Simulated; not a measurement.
# Calculated records

### Is Al-Rh stack of (100) layers a stable metal?

The cell holds 2 atoms: 1 Al and 1 Rh. Its edges and angles: a = 3.035 Å, b = 3.035 Å, c = 27.600 Å, α = 90.0°, β = 90.0°, γ = 90.0°. Vacuum lies along c.

```
Al Rh
1.0
     3.03546    0.00000    0.00000
     0.00000    3.03546    0.00000
     0.00000    0.00000   27.60000
Al Rh
1 1
Direct
  0.00000 0.00000 0.21590
  0.50000 0.50000 0.25149
```

```
method                                              : DFT PBEsol, scalar-relativistic, plane waves, PAW; PAW set soft_1
program                                             : unnamed code
settings of one run                                 : cutoff 420 eV, 8×8×1 k-mesh, Methfessel-Paxton occupations, smearing width 0.2 eV, 2×2×1 q-mesh, PAW set soft 1
cost                                                : 7 runs, 3 min in all on 4 threads of Arm Neoverse V1, shared host (the runs of this entry)
notes                                               : Values taken over the cell’s volume include its vacuum. The program’s warnings: eigensolver not converged and vibrations at or below zero. The structure is a hand-built model. The structure was built by hand as an ordered model, and its stability against other phases was not tested.
phonon run of the rows without a label of their own : PBEsol, q 2×2×1, k 8×8×1
softest mode on the q mesh                          : 27.8 cm⁻¹ at q = (0.5, 0, 0)
highest frequency, solved or plainly interpolated   : 420 cm⁻¹
```

No coupling constant or resistivity was obtained: the scattering run stopped at an imaginary mode. The solved wavevectors are stable, but 5.7 % of the interpolated modes are imaginary, so no scattering result was obtained.

[Logs are printed without paths, hosts, clocks, repeated set-up lines and the standing remarks that a program may print on its own settings, such as how far it seeks lower states.]

[Hosts, paths, dates, database ids (printed as entryN), source tags and the programs' standing remarks are cut or masked in the printed files.]
